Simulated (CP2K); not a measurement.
# NEXAFS of diethyl ether from linear-response TDDFT

Wanted: line positions and strengths at the C K edge of diethyl ether.

Calculated with CP2K 2026.2; linear-response TDDFT with core-valence separation, all-electron GAPW.

Most raw output is cut from this account.

### 1. Set-up

Bond lengths: C1–C2 1.516 Å, C2–O3 1.425 Å, O3–C4 1.426 Å, C4–C5 1.518 Å, C1–H6 1.095 Å, C1–H7 1.095 Å, C1–H8 1.094 Å, C2–H9 1.095 Å, C2–H10 1.094 Å, C4–H11 1.096 Å, C4–H12 1.095 Å, C5–H13 1.094 Å, C5–H14 1.095 Å, C5–H15 1.094 Å. Angles: C1–C2–O3 108.3°, C1–C2–H9 109.7°, C1–C2–H10 109.5°, O3–C2–H9 109.8°, O3–C2–H10 110.3°, H9–C2–H10 109.2°, C2–C1–H6 110.6°, C2–C1–H7 110.6°, C2–C1–H8 110.9°, H6–C1–H7 106.9°, H6–C1–H8 108.8°, H7–C1–H8 108.8°, C2–O3–C4 113.4°, O3–C4–C5 111.6°.

### 2. Geometry

The start structure is a rough guess, built from the bonding pattern.

The input, run.inp:

```
&GLOBAL
  PROJECT mol
  RUN_TYPE GEO_OPT
  PRINT_LEVEL LOW
  PREFERRED_DIAG_LIBRARY SCALAPACK
&END GLOBAL
&MOTION
  &GEO_OPT
    OPTIMIZER BFGS
    MAX_ITER 60
    MAX_FORCE 6.0E-4
    MAX_DR 6.0E-3
    RMS_DR 3.0E-3
  &END GEO_OPT
&END MOTION
&FORCE_EVAL
  &DFT
    BASIS_SET_FILE_NAME BASIS_MOLOPT_UZH
    POTENTIAL_FILE_NAME POTENTIAL_UZH
    CHARGE 0
    &MGRID
      CUTOFF 320
      REL_CUTOFF 40
    &END MGRID
    &SCF
      EPS_SCF 1.0E-6
      MAX_SCF 60
    &END SCF
    &XC
      &XC_FUNCTIONAL PBE
      &END XC_FUNCTIONAL
    &END XC
  &END DFT
  &SUBSYS
    &CELL
      ABC 13 13 13
      PERIODIC XYZ
    &END CELL
    &TOPOLOGY
      &CENTER_COORDINATES
      &END CENTER_COORDINATES
    &END TOPOLOGY
    &COORD
      C     2.328400    0.302900   -0.091400
      C     0.845700    0.584700    0.054900
      O     0.203600   -0.612400    0.486400
      C    -1.193800   -0.452200    0.720100
      C    -1.983600   -0.480000   -0.576300
      H     2.752700   -0.034300    0.860100
      H     2.498700   -0.498300   -0.818200
      H     2.865000    1.197400   -0.420000
      H     0.691500    1.376900    0.795600
      H     0.438400    0.907900   -0.907900
      H    -1.389500    0.464600    1.287400
      H    -1.509600   -1.295200    1.343600
      H    -3.058300   -0.478600   -0.372400
      H    -1.734900   -1.371800   -1.160600
      H    -1.754300    0.388300   -1.201100
    &END COORD
    &KIND C
      BASIS_SET TZV2P-MOLOPT-PBE-GTH-q4
      POTENTIAL GTH-PBE-q4
    &END KIND
    &KIND O
      BASIS_SET TZV2P-MOLOPT-PBE-GTH-q6
      POTENTIAL GTH-PBE-q6
    &END KIND
    &KIND H
      BASIS_SET TZV2P-MOLOPT-PBE-GTH-q1
      POTENTIAL GTH-PBE-q1
    &END KIND
  &END SUBSYS
&END FORCE_EVAL
```

Launch:

```
> OMP_NUM_THREADS=2 cp2k.psmp -i run.inp -o run.out
```

The job ended after 4.2 min (2 threads of Arm Neoverse V1, shared host; peak memory 1.2 GiB).

The optimisation converged. Bond lengths (Å): C1–C2 1.518, C2–O3 1.433, O3–C4 1.436, C4–C5 1.527, C–H 1.098 to 1.108.

### 3. C K edge, PBEh(45%), aug-cc-pVDZ

One atom of each bonding pattern is excited: C1 (bonded to C and 3 H) and C2 (bonded to C, O and 2 H). In this conformer some atoms with the same bonds differ in their surroundings; their lines aren't computed.

The input, run.inp:

```
&GLOBAL
  PROJECT mol
  RUN_TYPE ENERGY
  PRINT_LEVEL LOW
  PREFERRED_DIAG_LIBRARY SCALAPACK
&END GLOBAL
&FORCE_EVAL
  &DFT
    BASIS_SET_FILE_NAME EMSL_BASIS_SETS
    POTENTIAL_FILE_NAME POTENTIAL
    AUTO_BASIS RI_XAS MEDIUM
    CHARGE 0
    &MGRID
      CUTOFF 300
      REL_CUTOFF 50
      NGRIDS 5
    &END MGRID
    &QS
      METHOD GAPW
    &END QS
    &POISSON
      PERIODIC NONE
      PSOLVER WAVELET
    &END POISSON
    &SCF
      SCF_GUESS ATOMIC
      EPS_SCF 1.0E-07
      MAX_SCF 60
    &END SCF
    &XC
      &XC_FUNCTIONAL
        &HYB_GGA_XC_PBEH
          _BETA 0.45
        &END HYB_GGA_XC_PBEH
      &END XC_FUNCTIONAL
      &HF
        FRACTION 0.45
        &MEMORY
          MAX_MEMORY 6000
        &END MEMORY
      &END HF
    &END XC
    &XAS_TDP
      &DONOR_STATES
        DEFINE_EXCITED BY_INDEX
        ATOM_LIST 1 2
        STATE_TYPES 1s 1s
        N_SEARCH 5
        LOCALIZE
      &END DONOR_STATES
      TAMM_DANCOFF T
      N_EXCITED 30
      GRID C 150 200
      &KERNEL
        RI_REGION 3
        &XC_FUNCTIONAL
          &HYB_GGA_XC_PBEH
            _BETA 0.45
          &END HYB_GGA_XC_PBEH
        &END XC_FUNCTIONAL
        &EXACT_EXCHANGE
          FRACTION 0.45
        &END EXACT_EXCHANGE
      &END KERNEL
    &END XAS_TDP
    &LOCALIZE
    &END LOCALIZE
  &END DFT
  &SUBSYS
    &CELL
      ABC 14 14 14
      PERIODIC NONE
    &END CELL
    &TOPOLOGY
      &CENTER_COORDINATES
      &END CENTER_COORDINATES
    &END TOPOLOGY
    &COORD
      C     2.349616    0.273336   -0.080962
      C     0.867502    0.567929    0.063106
      O     0.210651   -0.620435    0.520340
      C    -1.202595   -0.451206    0.707654
      C    -2.001733   -0.453693   -0.593864
      H     2.775093   -0.049459    0.878397
      H     2.516487   -0.523627   -0.817570
      H     2.885351    1.172564   -0.414913
      H     0.698155    1.385015    0.791988
      H     0.446996    0.898847   -0.903968
      H    -1.392587    0.476535    1.280007
      H    -1.508552   -1.297847    1.337927
      H    -3.078459   -0.422643   -0.372760
      H    -1.796311   -1.367575   -1.167440
      H    -1.769616    0.412260   -1.227940
    &END COORD
    &KIND C
      BASIS_SET aug-cc-pVDZ
      POTENTIAL ALL
    &END KIND
    &KIND O
      BASIS_SET aug-cc-pVDZ
      POTENTIAL ALL
    &END KIND
    &KIND H
      BASIS_SET aug-cc-pVDZ
      POTENTIAL ALL
    &END KIND
  &END SUBSYS
&END FORCE_EVAL
```

It took 97 s on 2 threads; peak memory 2.4 GiB.

205 basis functions. The leading line of an atom is its first one with 35 % of the strongest within 2.5 eV of its lowest line over the strength cut. The first lines with a strength over 0.0015, states within 0.01 eV together:

| atom | energy (eV) | states | strength, one atom |
| --- | --- | --- | --- |
| C1 (bonded to C and 3 H) | 283.56 | 1 | 0.0065 |
|  | 284.31 | 1 | 0.0143 |
|  | 284.34 | 1 | 0.0150 |
|  | 284.61 | 1 | 0.0046 |
|  | 285.18 | 1 | 0.0023 |
|  | 285.30 | 1 | 0.0064 |
|  | 285.44 | 1 | 0.0017 |
| C2 (bonded to C, O and 2 H) | 284.97 | 1 | 0.0174 |
|  | 285.56 | 1 | 0.0220 |
|  | 285.83 | 1 | 0.0244 |
|  | 286.10 | 1 | 0.0030 |
|  | 286.32 | 1 | 0.0058 |
|  | 286.89 | 1 | 0.0041 |
|  | 287.09 | 1 | 0.0018 |

On this uncorrected scale the thresholds (GW2X ionisation energy less its shift, from the run below) lie at C1 285.5 and C2 287.0 eV; lines above them are discretised continuum.

Broadened with Gaussians of full width 0.5 eV, alike atoms added (oscillator strength per eV; rows of zeros left out):

| E (eV) | sum | C1 | C2 |
| --- | --- | --- | --- |
| 283.25 | 0.004 | 0.004 | 0.000 |
| 283.50 | 0.012 | 0.012 | 0.000 |
| 283.75 | 0.010 | 0.010 | 0.000 |
| 284.00 | 0.019 | 0.019 | 0.000 |
| 284.25 | 0.054 | 0.053 | 0.000 |
| 284.50 | 0.050 | 0.047 | 0.003 |
| 284.75 | 0.034 | 0.016 | 0.019 |
| 285.00 | 0.044 | 0.010 | 0.034 |
| 285.25 | 0.048 | 0.018 | 0.030 |
| 285.50 | 0.069 | 0.014 | 0.055 |
| 285.75 | 0.080 | 0.008 | 0.072 |
| 286.00 | 0.059 | 0.013 | 0.046 |
| 286.25 | 0.039 | 0.018 | 0.021 |
| 286.50 | 0.039 | 0.028 | 0.011 |
| 286.75 | 0.066 | 0.055 | 0.011 |
| 287.00 | 0.064 | 0.051 | 0.013 |
| 287.25 | 0.037 | 0.029 | 0.007 |
| 287.50 | 0.034 | 0.018 | 0.016 |
| 287.75 | 0.064 | 0.018 | 0.047 |
| 288.00 | 0.071 | 0.021 | 0.050 |
| 288.25 | 0.049 | 0.021 | 0.027 |
| 288.50 | 0.042 | 0.021 | 0.021 |
| 288.75 | 0.035 | 0.016 | 0.019 |
| 289.00 | 0.027 | 0.010 | 0.017 |

### 4. GW2X correction, C K edge

Changed: GW2X switched on. The orbitals of the earlier run with this functional and basis are copied in, so most of the SCF is skipped.

run.inp, as its differences from that of step 3:

```diff
@@ -25,3 +25,3 @@
     &SCF
-      SCF_GUESS ATOMIC
+      SCF_GUESS RESTART
       EPS_SCF 1.0E-07
@@ -64,2 +64,4 @@
       &END KERNEL
+      &GW2X
+      &END GW2X
     &END XAS_TDP
```

Wall time 35 s (2 threads); peak memory 2.5 GiB.

The closing ENERGY line (-232.158 Ha) differs from the SCF total energy (-233.436 Ha); it is printed after the GW2X step and isn't used here.

Against PBEh(45%) in aug-cc-pVDZ, the leading lines move by +6.46 eV (C1, to 290.02) and +6.26 eV (C2, to 291.23).

| atom | GW2X shift (eV) | core ionisation energy (eV) | leading line (eV) | term value (eV) |
| --- | --- | --- | --- | --- |
| C1 | 6.45 | 291.95 | 290.02 | 1.93 |
| C2 | 6.26 | 293.26 | 291.23 | 2.03 |

### 5. Another functional, C K edge

Changed: functional from PBEh(45%) to PBEh(60%).

run.inp, as its differences from that of step 3:

```diff
@@ -32,3 +32,3 @@
         &HYB_GGA_XC_PBEH
-          _BETA 0.45
+          _BETA 0.60
         &END HYB_GGA_XC_PBEH
@@ -36,3 +36,3 @@
       &HF
-        FRACTION 0.45
+        FRACTION 0.6
         &MEMORY
@@ -57,3 +57,3 @@
           &HYB_GGA_XC_PBEH
-            _BETA 0.45
+            _BETA 0.60
           &END HYB_GGA_XC_PBEH
@@ -61,3 +61,3 @@
         &EXACT_EXCHANGE
-          FRACTION 0.45
+          FRACTION 0.6
         &END EXACT_EXCHANGE
```

Wall time 1.7 min (2 threads); peak memory 2.4 GiB; 3 min of CPU time.

Against PBEh(45%) in aug-cc-pVDZ, the leading lines move by +4.74 eV (C1, to 288.30) and +4.53 eV (C2, to 289.50); the strength of C1's goes from 0.0065 to 0.0111. The next line of C1 over the strength cut lies 0.65 eV higher, against 0.75.

### 6. GW2X on another functional, C K edge

Changed: functional from PBEh(45%) to PBEh(60%) and GW2X switched on. The orbitals of the earlier run with this functional and basis are copied in, so most of the SCF is skipped.

run.inp, as its differences from that of step 3:

```diff
@@ -25,3 +25,3 @@
     &SCF
-      SCF_GUESS ATOMIC
+      SCF_GUESS RESTART
       EPS_SCF 1.0E-07
@@ -32,3 +32,3 @@
         &HYB_GGA_XC_PBEH
-          _BETA 0.45
+          _BETA 0.60
         &END HYB_GGA_XC_PBEH
@@ -36,3 +36,3 @@
       &HF
-        FRACTION 0.45
+        FRACTION 0.6
         &MEMORY
@@ -57,3 +57,3 @@
           &HYB_GGA_XC_PBEH
-            _BETA 0.45
+            _BETA 0.60
           &END HYB_GGA_XC_PBEH
@@ -61,5 +61,7 @@
         &EXACT_EXCHANGE
-          FRACTION 0.45
+          FRACTION 0.6
         &END EXACT_EXCHANGE
       &END KERNEL
+      &GW2X
+      &END GW2X
     &END XAS_TDP
```

The job ended after 35 s (2 threads; peak memory 2.5 GiB).

The closing ENERGY line (-232.163 Ha) differs from the SCF total energy (-233.462 Ha); it is printed after the GW2X step and isn't used here.

Against PBEh(45%) in aug-cc-pVDZ, the leading lines move by +5.79 eV (C1, to 289.35) and +5.40 eV (C2, to 290.37). The next line of C1 over the strength cut lies 0.65 eV higher, against 0.75.

| atom | GW2X shift (eV) | core ionisation energy (eV) | leading line (eV) | term value (eV) |
| --- | --- | --- | --- | --- |
| C1 | 1.05 | 292.05 | 289.35 | 2.70 |
| C2 | 0.87 | 293.42 | 290.37 | 3.05 |

### 7. Another basis, C K edge

Changed: basis from aug-cc-pVDZ to aug-pc-1.

run.inp, as its differences from that of step 3:

```diff
@@ -95,3 +95,3 @@
     &KIND C
-      BASIS_SET aug-cc-pVDZ
+      BASIS_SET aug-pc-1
       POTENTIAL ALL
@@ -99,3 +99,3 @@
     &KIND O
-      BASIS_SET aug-cc-pVDZ
+      BASIS_SET aug-pc-1
       POTENTIAL ALL
@@ -103,3 +103,3 @@
     &KIND H
-      BASIS_SET aug-cc-pVDZ
+      BASIS_SET aug-pc-1
       POTENTIAL ALL
```

Wall time 93 s (2 threads); peak memory 2.4 GiB.

Against PBEh(45%) in aug-cc-pVDZ, the leading lines move by -0.26 eV (C1, to 283.30) and -0.24 eV (C2, to 284.73).

| atom | energy (eV) | states | strength, one atom |
| --- | --- | --- | --- |
| C1 (bonded to C and 3 H) | 283.30 | 1 | 0.0065 |
|  | 284.02 | 1 | 0.0138 |
|  | 284.06 | 1 | 0.0144 |
|  | 284.31 | 1 | 0.0048 |
| C2 (bonded to C, O and 2 H) | 284.73 | 1 | 0.0177 |
|  | 285.31 | 1 | 0.0226 |
|  | 285.56 | 1 | 0.0251 |
|  | 285.82 | 1 | 0.0028 |

### 8. Full TDDFT, C K edge

Changed: the Tamm–Dancoff approximation dropped. The orbitals of the earlier run with this functional and basis are copied in, so most of the SCF is skipped.

run.inp, as its differences from that of step 3:

```diff
@@ -25,3 +25,3 @@
     &SCF
-      SCF_GUESS ATOMIC
+      SCF_GUESS RESTART
       EPS_SCF 1.0E-07
@@ -50,3 +50,3 @@
       &END DONOR_STATES
-      TAMM_DANCOFF T
+      TAMM_DANCOFF F
       N_EXCITED 30
```

The job ended after 32 s (2 threads; peak memory 2.4 GiB; 58 s of CPU time).

Against PBEh(45%) in aug-cc-pVDZ, the leading lines stay where they were.

### 9. Scalar relativity, C K edge

Changed: relativity from none to ZORA.

run.inp, as its differences from that of step 3:

```diff
@@ -29,2 +29,7 @@
     &END SCF
+    &RELATIVISTIC
+      METHOD ZORA
+      ZORA_TYPE MP
+      TRANSFORMATION ATOM
+    &END RELATIVISTIC
     &XC
```

Run time: 95 s. Hardware: 2 threads; peak memory 2.4 GiB; 2.8 min of CPU time.

Against PBEh(45%) in aug-cc-pVDZ, the leading lines move by +0.30 eV (C1, to 283.86) and +0.30 eV (C2, to 285.27).

### 10. The C K edge level by level

| level | exact exchange (%) | C1 (eV) | C2 (eV) |
| --- | --- | --- | --- |
| PBEh(45%) | 45 | 283.56 | 284.97 |
| PBEh(60%) | 60 | 288.30 | 289.50 |
| PBEh(45%) + GW2X | 45 | 290.02 | 291.23 |
| PBEh(60%) + GW2X | 60 | 289.35 | 290.37 |

Leading lines.

### 11. Outcome

```
C 1s ionisation energy, PBEh(45%) + GW2X  : C1 291.95 and C2 293.26 eV
C K edge, leading lines, PBEh(45%) + GW2X : C1 290.02 eV and C2 291.23 eV
```

In words: ZORA raises the C K line by 0.30 eV in this basis. With GW2X the ionisation energy of C1 follows the functional less (291.95 and 292.05 eV) than the term value does (1.93 and 2.70 eV). At the C K edge the leading line of C1 moves from 283.6 eV (PBEh(45%)) to 288.3 eV (PBEh(60%)); with GW2X it lies at 290.0 eV (PBEh(45%)) and 289.4 eV (PBEh(60%)). At PBEh(45%) + GW2X the leading lines run from C1 (bonded to C and 3 H) to C2 (bonded to C, O and 2 H) over 1.21 eV. Lines are vertical, at one geometry, with no vibrational structure. GW2X ionisation energies and lines can be off by 1 to 2 eV either way, and a good line position may hide errors that cancel. Atoms with the same bonds but other surroundings in this conformer are left out. These values hold no scalar relativity, about 0.1 eV for C 1s. Rydberg lines, and the discretised continuum above threshold, depend on the basis and the box.

[Logs are printed without paths, hosts, clocks, repeated set-up lines and the standing remarks that a program may print on its own settings, such as how far it seeks lower states.]

[Hosts, paths, dates, database ids (printed as entryN), source tags and the programs' standing remarks are cut or masked in the printed files.]
